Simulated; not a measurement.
# From PBE to G0W0: SiSe2 (1T monolayer)

How far does one-shot GW move the PBE gap of SiSe2 (1T monolayer)?

Calculated with an electronic-structure code; PBE, then G0W0 on it, plane waves, PAW.

### Step 1. The starting structure

The cell holds 3 atoms: 1 Si and 2 Se. Cell: a = 3.421 Å, b = 3.421 Å, c = 32.800 Å, α = 90.0°, β = 90.0°, γ = 120.0°. Vacuum lies along c.

Structure file:

```cif
data_structure
_symmetry_space_group_name_H-M 'P 1'
_symmetry_Int_Tables_number 1
_cell_length_a 3.4209
_cell_length_b 3.4209
_cell_length_c 32.8000
_cell_angle_alpha 90.000
_cell_angle_beta 90.000
_cell_angle_gamma 120.000
_cell_volume 332.42
loop_
_atom_site_label
_atom_site_type_symbol
_atom_site_fract_x
_atom_site_fract_y
_atom_site_fract_z
_atom_site_occupancy
Si1 Si 0.00000 0.00000 0.50000 1
Se2 Se 0.33333 0.66667 0.54238 1
Se3 Se 0.66667 0.33333 0.45762 1
```

The start is a generated structure, not a measured one. The Coulomb interaction is cut off across the vacuum.

### Step 2. Relaxing the structure

A relaxation at this level of theory: leftover forces would pass straight into the levels.

This step: DFT, PBE, plane waves, PAW; PAW set soft_1.

The input, input.yaml:

```yaml
crystal:
  lattice:
    - [3.4209291, 0.0, 0.0]
    - [-1.71046455, 2.9626115051, 0.0]
    - [0.0, 0.0, 32.8]
  atoms:
    - { symbol: Si, position: [0.0, 0.0, 0.5] }
    - { symbol: Se, position: [0.3333333333, 0.6666666667, 0.5423796825] }
    - { symbol: Se, position: [0.6666666667, 0.3333333333, 0.4576203175] }
  periodic: [true, true, false]
kpoints:
  mp_grid: { grid: [9, 9, 1] }
hamiltonian:
  xc: pbe
  pseudopotentials: { kind: paw, paw: { folder: soft_1 } }
scf:
  occupations: { method: fermi_dirac, width: 0.02 }
relax:
  f_tol: 0.01
  max_steps: 100
  cell: {}
```

Launch:

```
dft run input.yaml --threads 4 --pin off --max-ram 17510MiB --backend cpu --events-out ev --progress --plain --runs-dir out
```

Numbers of over 12 decimals in the logs are rounded to 6 here.

The program printed:

```text
Engine: dft, aarch64-unknown-linux-gnu
Pseudopotentials: kind: paw
Pseudopotential: Si, paw, valence charge 4, recommended cutoff 420 eV (normal), soft_1/Si.paw
Pseudopotential: Se, paw, valence charge 16, recommended cutoff 420 eV (normal), soft_1/Se.paw
Functional definition: PBE
  parameter kappa = 0.804
  parameter beta = 0.066725
  exchange = pbe_x(kappa = kappa, mu = beta*pi^2/3)
  correlation = pbe_c(beta = beta)
Crystal: 3 atoms, lattice volume = 332.424 Å³
Basis set: ecut = 420 eV, 6481 PW (Γ), exchange–correlation on 48×48×450 points (8 copies of the dense FFT grid, shifted against one another)
Bands: 22, of which v1, the nominal top of the filled ones, is band 18 counted from 1 (17 counted from 0)
Symmetry: 12 space group operations
Space group: P-3m1 (ITA 164), of the structure as read, at distance tolerance 6.9e-5 Å
k-points: 12 of 81
Non-local potential: Si, projectors of the file, l = 0: 2, l = 1: 2, l = 2: 1
Non-local potential: Se, projectors of the file, l = 0: 2, l = 1: 2, l = 2: 3, l = 3: 1
PAW form: soft (Blöchl's): semilocal exchange-correlation on the pseudo side does not see the compensation charge
PAW one-centre angular grid: Si, 110 points (default); XC on 64 Gauss nodes
PAW one-centre angular grid: Se, 590 points (default); XC on 64 Gauss nodes
Initial density: superposition of atomic densities (neutral atoms: chi_scale 0, normalization atom)
Initial wavefunctions: pseudopotential atomic-orbital guess
Functional: x = pbe(κ = 0.804, μ = 0.219515), c = pbe(β = 0.066725)
iter 1 solved again at ethr=1.84e-3 eV; its pass at ethr=3.10e-3 eV (dr2=6.64e-1 eV) is discarded
SCF iter   1: F=—  HF=-11575.018571 eV  |F-HF|=—  |Δ(HF+E_count)|=         —  Δρ=1.45e-2  dr2=6.67e-1  ethr=1.84e-3  ⟨swp⟩=2.0  Hψ=2639  notcnv=0
preconditioner: auto → Resta (q_TF=auto, 1.884 Å⁻¹)  ε∞=1.6  [insulator: Δε(μ)=0.814 eV  Ē_g=10.621 eV  σ=0.020 eV  W_gap=1.00  n_scr=18 (ndim 8)  ℏωp=8.1 eV  f_vac=0.789  D(μ)=0.00/eV (n_scr^D=0)  ε∞_Penn≈1.6  vacuum switching on, ρ_ref=8.2e-3 e/Å³]
SCF iter   2: F=—  HF=-11574.885215 eV  |F-HF|=—  |Δ(HF+E_count)|=   1.33e-1  Δρ=6.98e-3  dr2=1.11e-1  ethr=1.84e-3  ⟨swp⟩=3.7  Hψ=479  notcnv=0
SCF iter   3: F=—  HF=-11574.873864 eV  |F-HF|=—  |Δ(HF+E_count)|=   1.14e-2  Δρ=1.74e-3  dr2=1.88e-2  ethr=3.10e-4  ⟨swp⟩=3.5  Hψ=516  notcnv=0
SCF iter   4: F=—  HF=-11574.871289 eV  |F-HF|=—  |Δ(HF+E_count)|=   2.58e-3  Δρ=5.11e-4  dr2=2.22e-3  ethr=5.22e-5  ⟨swp⟩=4.6  Hψ=531  notcnv=0
SCF iter   5: F=—  HF=-11574.870863 eV  |F-HF|=—  |Δ(HF+E_count)|=   4.25e-4  Δρ=1.68e-4  dr2=4.31e-5  ethr=6.16e-6  ⟨swp⟩=3.1  Hψ=508  notcnv=0
SCF iter   6: F=—  HF=-11574.870839 eV  |F-HF|=—  |Δ(HF+E_count)|=   2.41e-5  Δρ=4.22e-5  dr2=3.54e-6  ethr=1.20e-7  ⟨swp⟩=3.1  Hψ=443  notcnv=0
SCF iter   7: F=—  HF=-11574.870843 eV  |F-HF|=—  |Δ(HF+E_count)|=   4.00e-6  Δρ=4.92e-6  dr2=1.11e-7  ethr=9.84e-9  ⟨swp⟩=3.0  Hψ=461  notcnv=0
SCF iter   8: F=-11574.870843 eV  HF=-11574.870843 eV  |F-HF|=2.07e-9  |Δ(HF+E_count)|=   4.23e-8  Δρ=7.04e-7  dr2=1.87e-9  ethr=2.78e-10  ⟨swp⟩=7.1  Hψ=1123  notcnv=0
SCF 1 converged in 8 iterations: F = -11574.870843 eV  dr2 = 1.87e-9
  greatest PAW one-centre occupation: 1.000 electrons in one spin orbital (limit 2), on the Se atom at site 2 (counted from 0), in its partial waves of l = 2
relax step   1: F+E_penalty+E_count = -11574.87084309 eV  Δ(F+E_penalty+E_count) = +0.000e0 eV  max|allowed force component| = 9.639e-1 eV/Å  Δτ_max = 0.0000 Å  P = +4.464 N/m  Ω = 332.424 Å³  fix = [c, alpha, beta]  reactions: c +0.000 N/m  (8 SCF iters, dr2 threshold 1.00e-7 eV, accepted)
[...]
relax step   2: F+E_penalty+E_count = -11574.96316545 eV  Δ(F+E_penalty+E_count) = -9.232e-2 eV  max|allowed force component| = 2.004e-1 eV/Å  Δτ_max = 0.0712 Å  P = +1.553 N/m  Ω = 339.712 Å³  energy of the carried Pulay correction = -9.986e-5 eV  fix = [c, alpha, beta]  reactions: c +0.000 N/m  (6 SCF iters, dr2 threshold 3.00e-7 eV, accepted)
[...]
relax step   3: F+E_penalty+E_count = -11574.98191157 eV  Δ(F+E_penalty+E_count) = -1.875e-2 eV  max|allowed force component| = 2.534e-2 eV/Å  Δτ_max = 0.0273 Å  P = -0.076 N/m  Ω = 350.207 Å³  energy of the carried Pulay correction = -2.399e-4 eV  fix = [c, alpha, beta]  reactions: c -0.000 N/m  (6 SCF iters, dr2 threshold 3.00e-7 eV, accepted)
[...]
relax step   4: F+E_penalty+E_count = -11574.98203044 eV  Δ(F+E_penalty+E_count) = -1.189e-4 eV  max|allowed force component| = 2.113e-3 eV/Å  Δτ_max = 0.0024 Å  P = -0.004 N/m  Ω = 349.609 Å³  energy of the carried Pulay correction = -2.321e-4 eV  fix = [c, alpha, beta]  reactions: c -0.000 N/m  (5 SCF iters, dr2 threshold 4.01e-8 eV, accepted)
[...]
relax step   5: F+E_penalty+E_count = -11574.98223479 eV  Δ(F+E_penalty+E_count) = -2.044e-4 eV  max|allowed force component| = 2.017e-3 eV/Å  Δτ_max = 0.0000 Å  P = -0.005 N/m  Ω = 349.609 Å³  fix = [c, alpha, beta]  reactions: c -0.000 N/m  stress off target by 4.77e-3 N/m on what of the cell is left free  SCF on the basis re-selected at this cell (its energy is not comparable with the rows above)  (8 SCF iters)
basis re-selected at this cell: Δ(F+E_penalty+E_count) = -2.044e-4 eV, ΔP = -0.001 N/m vs the last step (what re-selecting the basis moved, of the pressure what is left beyond the Pulay correction that the steps carried, after the strain that the cell walked since its last selection, with what the two solves' SCF thresholds leave and, on support functions, any second-order correction that the steps lacked; it is no m [...]
SCF converged after 8 iterations
Free energy (F): -11574.982235 eV
Harris-Foulkes:  -11574.982235 eV  (|F-HF|=1.28e-9)
Internal energy: -11574.982235 eV  (E = F + TS)
E sigma→0 (E₀):  -11574.982235 eV
Entropy (-TS):   -0.000000 eV (-0.000 meV/atom)
Fermi energy:    -5.381605 eV
--- Per-component energies (eV) ---
  E_band       = -1234.118816
  E_kinetic    = 264.469422
  E_local      = -77410.922287  (includes V_loc(G=0)·N_el)
  E_nonlocal   = -688.302996
  E_hartree    = 38603.904804
  E_xc         = -227.308680
  E_vxc        = -229.504588  (∫ρ·V_xc dr)
  E_paw        = -4771.322353  (= ΣΔE_a)
  E_vpaw       = -377.667149  (= ΣTr[D̂ρ^β])
  E_aug_tail   = -0.000734  (compensation charges beyond the density's cutoff)
  E_ewald      = 32654.500589
  E_smearing   = -0.000000  (= −TS)
  E_closure    = 0.000000  (closes the sum)
  Σ components = -11574.982235   (vs F -11574.982235, Δ=0.00e0)
--- Forces (eV/Å), atoms counted from 1 ---
  atom   1  Si    -0.00000000     0.00000000     0.00000000
  atom   2  Se     0.00000000     0.00000000     0.00201701
  atom   3  Se    -0.00000000    -0.00000000    -0.00201701
  max |Σ_I F_I| component: 4.34e-19 eV/Å
--- 2D stress c σ (N/m, compression-positive) ---
       -0.004770      -0.000000      -0.000000
       -0.000000      -0.004770      -0.000000
       -0.000000      -0.000000      -0.000000
  P = ½ c Tr σ = -0.0048 N/m
--- Relaxed structure (4 steps of the walk, 4 accepted, 1 SCFs on fresh bases) ---
  F+E_penalty+E_count = -11574.98223479 eV   max|allowed force component| = 2.017e-3 eV/Å   (the final SCF, on the basis selected at the relaxed cell)
  cell:  # Å, volume = 349.6090 Å³
    - [3.508238, 0, 0]
    - [-1.754119, 3.038224, 0]
    - [0, 0, 32.8]
  atoms:
    - { symbol: Si, position: [0, 0, 0.5] }
    - { symbol: Se, position: [0.333333, 0.666667, 0.543789] }
    - { symbol: Se, position: [0.666667, 0.333333, 0.456211] }
```

Run time: 7 s. Hardware: 4 threads of Arm Neoverse V1, shared host; peak memory 0.62 GiB.

The steps of the relaxation:

```
step  energy less that of the first step (eV)  largest force component (eV/Å)  volume (Å³)
   1                                   0.0000                          0.9639       332.42
   2                                  -0.0923                          0.2004       339.71
   3                                  -0.1111                          0.0253       350.21
   4                                  -0.1112                          0.0021       349.61
  5*                                  -0.1114                          0.0020       349.61
```

Relaxation steps marked * repeat the geometry before them on a plane-wave basis chosen anew for their cell, so energy and pressure can jump there.

The run keeps the 12 symmetry operations that it works with, so distortions that break them were not tested.

```
cell as run  before  after  change
      a (Å)   3.421  3.508  +2.6 %
      b (Å)   3.421  3.508  +2.6 %
```

The atoms that moved most (Å, along periodic axes as changes of fractional coordinates times the final cell, across vacuum about the mean position):

```
atom     dx     dy      dz  length
 Se2  0.000  0.000   0.046   0.046
 Se3  0.000  0.000  -0.046   0.046
```

The relaxed structure:

```xyz
3
Lattice="3.5082 0.0000 0.0000 -1.7541 3.0382 0.0000 0.0000 0.0000 32.8000" Properties=species:S:1:pos:R:3
Si    0.0000    0.0000   16.4000
Se    0.0000    2.0255   17.8363
Se    1.7541    1.0127   14.9637
```

### Step 3. Bands along the symmetry lines

The cheap functional maps the bands first; the places of the edges decide which points the dearer methods must see.

The cell differs from the one that the last finished run ended in (c 32.800 → 28.900 Å).

The input, input.yaml:

```yaml
crystal:
  lattice:
    - [3.5082383166, 0.0, 0.0]
    - [-1.7541191583, 3.0382235047, 0.0]
    - [0.0, 0.0, 28.9]
  atoms:
    - { symbol: Si, position: [0.0, 0.0, 0.5] }
    - { symbol: Se, position: [0.3333333333, 0.6666666667, 0.5496987747] }
    - { symbol: Se, position: [0.6666666667, 0.3333333333, 0.4503012253] }
  periodic: [true, true, false]
kpoints:
  mp_grid: { grid: [6, 6, 1] }
  band_path:
    path:
      - [0, 0, 0]
      - [0.5, 0, 0]
      - [0.3333333333333, 0.3333333333333, 0]
      - [0, 0, 0]
    npoints: 10
hamiltonian:
  xc: pbe
  pseudopotentials: { kind: paw, paw: { folder: soft_1 } }
scf:
  occupations: { method: fermi_dirac, width: 0.02 }
  n_extra_bands: 5
output:
  eigenvalues: true
  forces: true
  stress: true
  write_density: true
  write_potential: true
  elf: true
  volumetric_format: npy
```

The program printed:

```text
[...]
Crystal: 3 atoms, lattice volume = 308.040 Å³
Basis set: ecut = 420 eV, 5971 PW (Γ), exchange–correlation on 48×48×400 points (8 copies of the dense FFT grid, shifted against one another)
Bands: 23, of which v1, the nominal top of the filled ones, is band 18 counted from 1 (17 counted from 0)
Symmetry: 12 space group operations
[...]
k-points: 7 of 36
[...]
SCF iter   8: F=-11574.962401 eV  HF=-11574.962401 eV  |F-HF|=5.23e-8  |Δ(HF+E_count)|=   3.69e-7  Δρ=2.01e-6  dr2=1.05e-8  ethr=2.78e-10  ⟨swp⟩=21.0  Hψ=1607  notcnv=0
SCF 1 converged in 8 iterations: F = -11574.962401 eV  dr2 = 1.05e-8
  Residual-converged pass: ⟨swp⟩=1.0  Hψ=189  notcnv=0  max |occ|·‖R‖ = 7.0e-9 eV (tolerance 1.0e-8 eV)  dr2=1.05e-8  dr2_onsite=5.47e-8  max |Δocc| = 1.1e-15
[...]
NSCF: frozen V_eff on 31 k-points
SCF converged after 8 iterations
Free energy (F): -11574.962401 eV
[...]
Internal energy: -11574.962400 eV  (E = F + TS)
E sigma→0 (E₀):  -11574.962400 eV
Entropy (-TS):   -0.000001 eV (-0.000 meV/atom)
Fermi energy:    -5.406476 eV
[...]
--- Forces (eV/Å), atoms counted from 1 ---
  atom   1  Si     0.00000000     0.00000000     0.00000000
  atom   2  Se     0.00000000    -0.00000000    -0.02392453
  atom   3  Se    -0.00000000     0.00000000     0.02392453
  max |Σ_I F_I| component: 2.31e-18 eV/Å
--- 2D stress c σ (N/m, compression-positive) ---
        0.113097       0.000000       0.000000
       -0.000000       0.113097       0.000000
        0.000000       0.000000       0.000000
  P = ½ c Tr σ = 0.1131 N/m
--- Band table (eV; the first three rows and the last of 7) ---
  k-point 0: bands = [... 14 lower, -6.1651, -6.1651, -5.9702, -5.9702, -3.4216, -2.1632, -1.3240, -1.3240, ... 1 higher]
  k-point 1: bands = [... 14 lower, -7.2895, -7.2477, -6.9133, -5.6586, -2.9506, -1.5433 (-1.5433°), -0.6947 (-0.6947°), -0.3430, ... 1 higher]
  k-point 2: bands = [... 14 lower, -8.6444, -8.2061, -6.6958, -6.0337, -4.4748, -1.1789, -0.7066, 0.1490, ... 1 higher]
  k-point 6: bands = [... 14 lower, -10.3676, -9.9420, -6.8622, -6.8622, -3.6135, -0.1437, -0.1437, 0.8922, ... 1 higher]
  ° read free of the cell's end (the report's vacuum.weakly_bound_levels)
```

Elapsed: 2.6 s, on 4 threads; peak memory 0.57 GiB.

Numbers from this step:

```
filled bands                    : 18
gap                             : 0.4780 eV
valence top at                  : k = (0.150, 0.000, 0.000)
conduction bottom at            : M
least direct gap                : 1.087 eV
cell height                     : 28.9 Å
thickness between outer atoms   : 2.873 Å
ionisation potential (top face) : 5.646 eV
electron affinity (top face)    : 5.168 eV
```

The gap is indirect, with the least direct gap 0.61 eV higher.

Electronic bands along the path, in eV, zero at the top of the highest nominally filled band:

```
  point  band 15  band 16  band 17  band 18  band 19  band 20  band 21  band 22
      Γ    -0.52    -0.52    -0.32    -0.32     2.22     3.48     4.32     4.32
halfway    -2.55    -2.14    -1.13    -0.17     1.91     4.46     5.42     5.47
      M    -2.91    -2.82    -1.16    -0.61     0.48     4.22     4.90     5.52
halfway    -4.10    -3.20    -1.33    -1.05     1.72     5.05     5.45     5.91
      K    -4.72    -4.30    -1.22    -1.22     2.03     5.50     5.50     6.54
halfway    -3.73    -1.90    -1.41    -0.69     2.66     4.50     5.58     5.69
      Γ    -0.52    -0.52    -0.32    -0.32     2.22     3.48     4.32     4.32
```

Valence density in the ca plane at fractional y = 0.000, with atoms of Si within 0.2 Å of it. It is the smooth field of the valence electrons, not physical close to the nuclei.

Ten even steps from '0' (0.00 e/Å³) to '9' (0.45 e/Å³), each cell a mean:
```
00000000000000000001257545752100000000000000
00000000000000000012467777753210000000000000
00000000000000000124677666776421000000000000
00000000000000000147986434689731000000000000
00000000000000000248996434699741000000000000
00000000000000000136776545677531000000000000
00000000000000000013567777765310000000000000
00000000000000000011357657753100000000000000
00000000000000000001256434642100000000000000
```
Columns run along c (16.0 Å, from fractional 0.20 to 0.75 of the cell), rows up along a (3.5 Å). Atoms in or near the plane, at fractional coordinates: Si at (0.50, 0.00).

ELF in the ca plane at fractional y = 0.000, with atoms of Si within 0.2 Å of it. It is the smooth field of the valence electrons, not physical close to the nuclei.

Ten even steps from '0' (0.00) to '9' (0.74), each cell a mean:
```
00000000000000000001256445652000000000000000
00000000000000000123579768974321000000000000
00000000000000012577888767888764210000000000
00000000000000125899987424789998520000000000
00000000000000136899987324789998521000000000
00000000000000024789988546889986410000000000
00000000000000001345689868986542100000000000
00000000000000000011368646863110000000000000
00000000000000000000255464542000000000000000
```
Columns run along c (16.0 Å, from fractional 0.20 to 0.75 of the cell), rows up along a (3.5 Å). Atoms in or near the plane, at fractional coordinates: Si at (0.50, 0.00).

[end of part 1 of 2]

[Paths, hosts, dates, memory and timing lines, banners, echoed tables and standing remarks are left out of the program output.]

[Logs are printed without paths, hosts, clocks, repeated set-up lines and the standing remarks that a program may print on its own settings, such as how far it seeks lower states.]

[Runs of the session that timed out or met a known fault of the program may be left out.]

[Cells called generated may have been cut or substituted from an entry of the Crystallography Open Database or the Materials Project.]

[Hosts, paths, dates, database ids (printed as entryN), source tags and the programs' standing remarks are cut or masked in the printed files.]
